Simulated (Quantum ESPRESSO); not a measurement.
## Magnetic state of Cobalt from several starts

A self-consistent run ends on one state, which hangs on the start. Several orders of Cobalt are started in Quantum ESPRESSO and their energies compared.

Program: Quantum ESPRESSO 7.5. Level of theory: PBE; plane waves with GBRV 1.5 PBE potentials, no spin-orbit coupling. Results are calculated unless marked as measured.

### 1. The structure

It takes space group P6_3/mmc (No. 194, hexagonal). The conventional cell has a = 2.507 Å, b = 2.507 Å, c = 4.070 Å, α = 90.00°, β = 90.00°, γ = 120.00°. Nearest to Co lie 12 Co at 2.50 to 2.51 Å.

As a file:

```cif
data_structure
_symmetry_space_group_name_H-M 'P6_3/mmc'
_symmetry_Int_Tables_number 194
_cell_length_a 2.5074
_cell_length_b 2.5074
_cell_length_c 4.0699
_cell_angle_alpha 90.000
_cell_angle_beta 90.000
_cell_angle_gamma 120.000
_cell_volume 22.16
loop_
_atom_site_label
_atom_site_type_symbol
_atom_site_symmetry_multiplicity
_atom_site_Wyckoff_symbol
_atom_site_fract_x
_atom_site_fract_y
_atom_site_fract_z
_atom_site_occupancy
Co1 Co 2 c 0.33333 0.66667 0.25000 1
```

The cell comes from the Crystallography Open Database.

### 2. Run 1 (ferro ++)

The signs are those of the starting moments on the seeded atoms, the atoms that are given a moment.

Input file pw.in:

```
&CONTROL
  calculation = 'scf'
  prefix = 'pwscf'
  outdir = './tmp'
  pseudo_dir = './pseudo'
  disk_io = 'nowf'
/
&SYSTEM
  ibrav = 0
  celldm(1) = 8
  nat = 2
  ntyp = 1
  ecutwfc = 40
  ecutrho = 280
  nbnd = 26
  occupations = 'smearing'
  smearing = 'fd'
  degauss = 0.00734986
  nspin = 2
  starting_magnetization(1) = 0.1176
/
&ELECTRONS
  conv_thr = 4d-09
  electron_maxstep = 150
  mixing_beta = 0.3
/
ATOMIC_SPECIES
Co     58.9332 co_pbe_v1.2.uspp.F.UPF
CELL_PARAMETERS alat
   0.5922874106108    0.0000000000000    0.0000000000000
  -0.2961437053054    0.5129359439191    0.0000000000000
   0.0000000000000    0.0000000000000    0.9613745443268
ATOMIC_POSITIONS crystal
Co      0.3333333333    0.6666666667    0.2500000000
Co      0.6666666667    0.3333333333    0.7500000000
K_POINTS automatic
18 18 10 0 0 0
```

On the command line:

```bash
OMP_NUM_THREADS=1 mpirun -n 8 pw.x -nk 8 -in pw.in > pw.out
```

Output:

```text
Program PWSCF v.7.5 starts

     Message from routine setup:
     using ibrav=0 with symmetry is DISCOURAGED, use correct ibrav instead

     K-points division:     npool     =       8
     Subspace diagonalization in iterative solution of the eigenvalue problem:

     G-vector sticks info
     --------------------
     sticks:   dense  smooth     PW     G-vecs:    dense   smooth      PW
     Sum         433     253     85                11825     5191     989

     Using Slab Decomposition

     bravais-lattice index     =            0
     lattice parameter (alat)  =       8.0000  a.u.
     unit-cell volume          =     149.5403 (a.u.)^3
     number of atoms/cell      =            2
     number of atomic types    =            1
     number of electrons       =        34.00
     number of Kohn-Sham states=           26
     kinetic-energy cutoff     =      40.0000  Ry
     charge density cutoff     =     280.0000  Ry
     scf convergence threshold =      4.0E-09
     mixing beta               =       0.3000
     number of iterations used =            8  plain     mixing
     Exchange-correlation= SLA  PW   PBE  PBE
                           (   1   4   3   4   0   0   0)

     celldm(1)=   8.000000  celldm(2)=   0.000000  celldm(3)=   0.000000
     celldm(4)=   0.000000  celldm(5)=   0.000000  celldm(6)=   0.000000

     crystal axes: (cart. coord. in units of alat)
               a(1) = (   0.592287   0.000000   0.000000 )
               a(2) = (  -0.296144   0.512936   0.000000 )
               a(3) = (   0.000000   0.000000   0.961375 )

     reciprocal axes: (cart. coord. in units 2 pi/alat)
               b(1) = (  1.688370  0.974781 -0.000000 )
               b(2) = (  0.000000  1.949561  0.000000 )
               b(3) = (  0.000000 -0.000000  1.040177 )

     PseudoPot. # 1 for Co read from file:
     co_pbe_v1.2.uspp.F.UPF
     Pseudo is Ultrasoft + core correction, Zval = 17.0
     Generated by new atomic code, or converted to UPF format
     Using radial grid of  863 points,  6 beta functions with:
                l(1) =   0
                l(2) =   0
                l(3) =   1
                l(4) =   1
                l(5) =   2
                l(6) =   2
     Q(r) pseudized with  8 coefficients,  rinner =    1.200   1.200   1.200
                                                       1.200   1.200

     atomic species   valence    mass     pseudopotential
     Co               17.00    58.93320     Co( 1.00)

     Starting magnetic structure
     atomic species   magnetization
     Co              0.118

     24 Sym. Ops., with inversion, found (12 have fractional translation)

   Cartesian axes

     site n.     atom                  positions (alat units)
         1        Co     tau(   1) = (  -0.0000000   0.3419573   0.2403436  )
         2        Co     tau(   2) = (   0.2961437   0.1709786   0.7210309  )

     number of k points=   222  Fermi-Dirac smearing, width (Ry)=  0.0073

     Number of k-points >= 100: set verbosity='high' to print them.

     Dense  grid:    11825 G-vectors     FFT dimensions: (  25,  25,  48)

     Smooth grid:     5191 G-vectors     FFT dimensions: (  20,  20,  32)

     Check: negative core charge=   -0.000054
     Generating pointlists ...
     new r_m :   0.2433 (alat units)  1.9467 (a.u.) for type    1

     Initial potential from superposition of free atoms

     starting charge      32.0000, renormalised to      34.0000
     Starting wfcs are   26 randomized atomic wfcs

     Self-consistent Calculation

     iteration #  1     ecut=    40.00 Ry     beta= 0.30
     Davidson diagonalization with overlap
     ethr =  1.00E-02,  avg # of iterations =  4.7

     total energy              =    -593.80517347 Ry
     estimated scf accuracy    <      14.64267784 Ry

     total magnetization       =     2.16 Bohr mag/cell
     absolute magnetization    =     2.21 Bohr mag/cell

     iteration #  2     ecut=    40.00 Ry     beta= 0.30
     Davidson diagonalization with overlap
     ethr =  1.00E-02,  avg # of iterations =  2.2

     total energy              =    -596.86355990 Ry
     estimated scf accuracy    <       0.64093746 Ry

     total magnetization       =     3.12 Bohr mag/cell
     absolute magnetization    =     3.28 Bohr mag/cell

     iteration #  3     ecut=    40.00 Ry     beta= 0.30
     Davidson diagonalization with overlap
     ethr =  1.89E-03,  avg # of iterations =  1.3

     total energy              =    -596.97712608 Ry
     estimated scf accuracy    <       0.00904129 Ry

     total magnetization       =     3.27 Bohr mag/cell
     absolute magnetization    =     3.47 Bohr mag/cell

     [... further iterations left out ...]

     iteration #  8     ecut=    40.00 Ry     beta= 0.30
     Davidson diagonalization with overlap
     ethr =  5.22E-08,  avg # of iterations =  1.1

     total energy              =    -596.97975653 Ry
     estimated scf accuracy    <       0.00000427 Ry

     total magnetization       =     3.30 Bohr mag/cell
     absolute magnetization    =     3.67 Bohr mag/cell

     iteration #  9     ecut=    40.00 Ry     beta= 0.30
     Davidson diagonalization with overlap
     ethr =  1.26E-08,  avg # of iterations =  1.8

     total energy              =    -596.97975827 Ry
     estimated scf accuracy    <       0.00000027 Ry

     total magnetization       =     3.30 Bohr mag/cell
     absolute magnetization    =     3.68 Bohr mag/cell

     iteration # 10     ecut=    40.00 Ry     beta= 0.30
     Davidson diagonalization with overlap
     ethr =  7.97E-10,  avg # of iterations =  1.9

     total energy              =    -596.97975839 Ry
     estimated scf accuracy    <       0.00000005 Ry

     total magnetization       =     3.30 Bohr mag/cell
     absolute magnetization    =     3.68 Bohr mag/cell

     iteration # 11     ecut=    40.00 Ry     beta= 0.30
     Davidson diagonalization with overlap
     ethr =  1.40E-10,  avg # of iterations =  2.0

     Magnetic moment per site  (integrated on atomic sphere of radius R)
     atom   1 (R=0.243)  charge= 15.6096  magn=  1.7362
     atom   2 (R=0.243)  charge= 15.6096  magn=  1.7362

     End of self-consistent calculation

     Number of k-points >= 100: set verbosity='high' to print the bands.

     the Fermi energy is    18.0488 ev

!    total energy              =    -596.97975848 Ry
     estimated scf accuracy    <          3.8E-10 Ry
     smearing contrib. (-TS)   =      -0.00457061 Ry
     internal energy E=F+TS    =    -596.97518787 Ry

     The total energy is F=E-TS. E is the sum of the following terms:
     one-electron contribution =    -313.63938034 Ry
     hartree contribution      =     178.25371860 Ry
     xc contribution           =     -65.33816607 Ry
     ewald contribution        =    -396.25136006 Ry

     total magnetization       =     3.30 Bohr mag/cell
     absolute magnetization    =     3.68 Bohr mag/cell

     convergence has been achieved in  11 iterations

=------------------------------------------------------------------------------=
   JOB DONE.
=------------------------------------------------------------------------------=
```

Elapsed: 17 s, on 8 MPI ranks of Intel Xeon at 2.70GHz, shared host; peak memory 0.61 GiB.

Spin moment in the atom's sphere by atom:

| atom | spin moment in the atom's sphere (μB) |
| --- | --- |
| Co1 | 1.74 |
| Co2 | 1.74 |

This step gave:

| Item | Value |
| --- | --- |
| smearing term TS | 0.06219 eV |
| magnetization | 3.303 μB |
| absolute magnetization | 3.677 μB |
| final state | ferromagnetic |

### 3. Start 2: antiferro q=(0,0,1/2) +−+−

The cell is doubled to 4 atoms to hold this order. The wavevector q is in fractions of the reciprocal vectors of the crystal's primitive cell, as the cells of these inputs are built from it; moments change sign between cells as cos(2π q·R).

Input file pw.in:

```
&CONTROL
  calculation = 'scf'
  prefix = 'pwscf'
  outdir = './tmp'
  pseudo_dir = './pseudo'
  disk_io = 'nowf'
/
&SYSTEM
  ibrav = 0
  celldm(1) = 8
  nat = 4
  ntyp = 2
  ecutwfc = 40
  ecutrho = 280
  nbnd = 44
  occupations = 'smearing'
  smearing = 'fd'
  degauss = 0.00734986
  nspin = 2
  starting_magnetization(1) = 0.1176
  starting_magnetization(2) = -0.1176
/
&ELECTRONS
  conv_thr = 8d-09
  electron_maxstep = 150
  mixing_beta = 0.3
/
ATOMIC_SPECIES
Co1    58.9332 co_pbe_v1.2.uspp.F.UPF
Co2    58.9332 co_pbe_v1.2.uspp.F.UPF
CELL_PARAMETERS alat
   0.5922874106108    0.0000000000000    0.0000000000000
  -0.2961437053054    0.5129359439191    0.0000000000000
   0.0000000000000    0.0000000000000    1.9227490886536
ATOMIC_POSITIONS crystal
Co1     0.3333333333    0.6666666667    0.1250000000
Co2     0.3333333333    0.6666666667    0.6250000000
Co1     0.6666666667    0.3333333333    0.3750000000
Co2     0.6666666667    0.3333333333    0.8750000000
K_POINTS automatic
18 18 5 0 0 0
```

Output:

```text
[banner, memory and clock lines left out]
Program PWSCF v.7.5 starts

     Message from routine setup:
     using ibrav=0 with symmetry is DISCOURAGED, use correct ibrav instead

     bravais-lattice index     =            0
     lattice parameter (alat)  =       8.0000  a.u.
     unit-cell volume          =     299.0806 (a.u.)^3
     number of atoms/cell      =            4
     number of atomic types    =            2
     number of electrons       =        68.00
     number of Kohn-Sham states=           44
     kinetic-energy cutoff     =      40.0000  Ry
     charge density cutoff     =     280.0000  Ry
     scf convergence threshold =      8.0E-09
     mixing beta               =       0.3000
     number of iterations used =            8  plain     mixing
     Exchange-correlation= SLA  PW   PBE  PBE
                           (   1   4   3   4   0   0   0)

     celldm(1)=   8.000000  celldm(2)=   0.000000  celldm(3)=   0.000000
     celldm(4)=   0.000000  celldm(5)=   0.000000  celldm(6)=   0.000000

     crystal axes: (cart. coord. in units of alat)
               a(1) = (   0.592287   0.000000   0.000000 )
               a(2) = (  -0.296144   0.512936   0.000000 )
               a(3) = (   0.000000   0.000000   1.922749 )

     reciprocal axes: (cart. coord. in units 2 pi/alat)
               b(1) = (  1.688370  0.974781 -0.000000 )
               b(2) = (  0.000000  1.949561  0.000000 )
               b(3) = (  0.000000 -0.000000  0.520089 )

     PseudoPot. # 1 for Co read from file:
     co_pbe_v1.2.uspp.F.UPF
     Pseudo is Ultrasoft + core correction, Zval = 17.0

     PseudoPot. # 2 for Co read from file:
     co_pbe_v1.2.uspp.F.UPF
     Pseudo is Ultrasoft + core correction, Zval = 17.0

     atomic species   valence    mass     pseudopotential
     Co1              17.00    58.93320     Co( 1.00)
     Co2              17.00    58.93320     Co( 1.00)

     Starting magnetic structure
     atomic species   magnetization
     Co1             0.118
     Co2            -0.118

     12 Sym. Ops., with inversion, found ( 6 have fractional translation)

   Cartesian axes

     site n.     atom                  positions (alat units)
         1        Co1    tau(   1) = (  -0.0000000   0.3419573   0.2403436  )
         2        Co2    tau(   2) = (  -0.0000000   0.3419573   1.2017182  )
         3        Co1    tau(   3) = (   0.2961437   0.1709786   0.7210309  )
         4        Co2    tau(   4) = (   0.2961437   0.1709786   1.6824055  )

     number of k points=   165  Fermi-Dirac smearing, width (Ry)=  0.0073

     Number of k-points >= 100: set verbosity='high' to print them.

     Dense  grid:    23685 G-vectors     FFT dimensions: (  25,  25,  90)

     Smooth grid:    10285 G-vectors     FFT dimensions: (  20,  20,  64)

     Check: negative core charge=   -0.000054
     Generating pointlists ...
     new r_m :   0.2433 (alat units)  1.9467 (a.u.) for type    1
     new r_m :   0.2433 (alat units)  1.9467 (a.u.) for type    2

     Initial potential from superposition of free atoms

     starting charge      64.0000, renormalised to      68.0000
     Starting wfcs are   52 randomized atomic wfcs

     Self-consistent Calculation

     iteration #  1     ecut=    40.00 Ry     beta= 0.30
     Davidson diagonalization with overlap
     ethr =  1.00E-02,  avg # of iterations =  2.7

     total energy              =   -1187.99495764 Ry
     estimated scf accuracy    <      28.39323666 Ry

     total magnetization       =    -0.00 Bohr mag/cell
     absolute magnetization    =     4.53 Bohr mag/cell

     iteration #  2     ecut=    40.00 Ry     beta= 0.30
     Davidson diagonalization with overlap
     ethr =  1.00E-02,  avg # of iterations =  2.9

     total energy              =   -1193.72911950 Ry
     estimated scf accuracy    <       1.02953757 Ry

     total magnetization       =     0.00 Bohr mag/cell
     absolute magnetization    =     6.29 Bohr mag/cell

     [... further iterations left out ...]

     iteration # 12     ecut=    40.00 Ry     beta= 0.30
     Davidson diagonalization with overlap
     ethr =  1.01E-09,  avg # of iterations =  2.0

     total energy              =   -1193.92170034 Ry
     estimated scf accuracy    <       0.00000004 Ry

     total magnetization       =     0.00 Bohr mag/cell
     absolute magnetization    =     6.57 Bohr mag/cell

     iteration # 13     ecut=    40.00 Ry     beta= 0.30
     Davidson diagonalization with overlap
     ethr =  6.16E-11,  avg # of iterations =  2.0

     Magnetic moment per site  (integrated on atomic sphere of radius R)
     atom   1 (R=0.243)  charge= 15.6095  magn=  1.5805
     atom   2 (R=0.243)  charge= 15.6095  magn= -1.5805
     atom   3 (R=0.243)  charge= 15.6095  magn=  1.5805
     atom   4 (R=0.243)  charge= 15.6095  magn= -1.5805

     End of self-consistent calculation

     Number of k-points >= 100: set verbosity='high' to print the bands.

     the Fermi energy is    18.0799 ev

!    total energy              =   -1193.92170038 Ry
     estimated scf accuracy    <          5.4E-09 Ry
     smearing contrib. (-TS)   =      -0.01237424 Ry
     internal energy E=F+TS    =   -1193.90932615 Ry

     The total energy is F=E-TS. E is the sum of the following terms:
     one-electron contribution =    -627.20786983 Ry
     hartree contribution      =     356.40548974 Ry
     xc contribution           =    -130.60422593 Ry
     ewald contribution        =    -792.50272013 Ry

     total magnetization       =     0.00 Bohr mag/cell
     absolute magnetization    =     6.57 Bohr mag/cell

     convergence has been achieved in  13 iterations
```

It took 58 s on 8 MPI ranks; peak memory 0.91 GiB; 7.7 min of CPU time.

Spin moment in the atom's sphere by atom:

| atom | spin moment in the atom's sphere (μB) |
| --- | --- |
| Co1 | 1.58 |
| Co2 | -1.58 |
| Co3 | 1.58 |
| Co4 | -1.58 |

This step gave:

| Property | Result |
| --- | --- |
| smearing term TS | 0.1684 eV |
| magnetization | 0 μB |
| absolute magnetization | 6.567 μB |
| final state | antiferromagnetic |

### 4. Run 3 (antiferro q=(0,1/2,1/2) +−+−)

This order needs a doubled cell of 4 atoms.

Input file pw.in:

```
&CONTROL
  calculation = 'scf'
  prefix = 'pwscf'
  outdir = './tmp'
  pseudo_dir = './pseudo'
  disk_io = 'nowf'
/
&SYSTEM
  ibrav = 0
  celldm(1) = 8
  nat = 4
  ntyp = 2
  ecutwfc = 40
  ecutrho = 280
  nbnd = 44
  occupations = 'smearing'
  smearing = 'fd'
  degauss = 0.00734986
  nspin = 2
  starting_magnetization(1) = 0.1176
  starting_magnetization(2) = -0.1176
/
&ELECTRONS
  conv_thr = 8d-09
  electron_maxstep = 150
  mixing_beta = 0.3
/
ATOMIC_SPECIES
Co1    58.9332 co_pbe_v1.2.uspp.F.UPF
Co2    58.9332 co_pbe_v1.2.uspp.F.UPF
CELL_PARAMETERS alat
   0.5922874106108    0.0000000000000    0.0000000000000
  -0.5922874106108    1.0258718878382    0.0000000000000
  -0.2961437053054    0.5129359439191    0.9613745443268
ATOMIC_POSITIONS crystal
Co1     0.3333333333    0.2083333333    0.2500000000
Co2     0.3333333333    0.7083333333    0.2500000000
Co1     0.6666666667    0.7916666666    0.7500000000
Co2     0.6666666667    0.2916666666    0.7500000000
K_POINTS automatic
17 17 17 0 0 0
```

Output:

```text
     [... lines left out ...]
Program PWSCF v.7.5 starts
     [... lines left out ...]
     number of atoms/cell      =            4
     [... lines left out ...]
     number of electrons       =        68.00
     number of Kohn-Sham states=           44
     kinetic-energy cutoff     =      40.0000  Ry
     charge density cutoff     =     280.0000  Ry
     scf convergence threshold =      8.0E-09
     [... lines left out ...]
      4 Sym. Ops., with inversion, found
     [... lines left out ...]
     number of k points=  1305  Fermi-Dirac smearing, width (Ry)=  0.0073
     [... lines left out ...]
     iteration # 21     ecut=    40.00 Ry     beta= 0.30
     [... lines left out ...]
     Magnetic moment per site  (integrated on atomic sphere of radius R)
     atom   1 (R=0.243)  charge= 15.6135  magn=  1.0313
     atom   2 (R=0.243)  charge= 15.6135  magn= -1.0314
     atom   3 (R=0.243)  charge= 15.6135  magn=  1.0313
     atom   4 (R=0.243)  charge= 15.6135  magn= -1.0314
     [... lines left out ...]
     the Fermi energy is    17.9814 ev
!    total energy              =   -1193.88709906 Ry
     estimated scf accuracy    <          5.8E-10 Ry
     smearing contrib. (-TS)   =      -0.02379026 Ry
     [... lines left out ...]
     total magnetization       =    -0.00 Bohr mag/cell
     absolute magnetization    =     4.22 Bohr mag/cell
     convergence has been achieved in  21 iterations
```

Elapsed: 11 min, on 8 MPI ranks; peak memory 2.9 GiB.

Spin moment in the atom's sphere by atom:

| atom | spin moment in the atom's sphere (μB) |
| --- | --- |
| Co1 | 1.03 |
| Co2 | -1.03 |
| Co3 | 1.03 |
| Co4 | -1.03 |

This step gave:

```
smearing term TS       : 0.3237 eV
magnetization          : 0 μB
absolute magnetization : 4.219 μB
final state            : antiferromagnetic
```

[end of part 1 of 2]

[Logs and program files are shortened in this print: banners, set-up blocks, solver, clock and traceback lines can be left out without a mark of their own.]

[Logs are printed without paths, hosts, clocks, repeated set-up lines and the standing remarks that a program may print on its own settings, such as how far it seeks lower states.]

[Hosts, paths, dates, database ids (printed as entryN), source tags and the programs' standing remarks are cut or masked in the printed files.]

[Where a cell is said to come from a database of computed structures, the database is the Materials Project.]
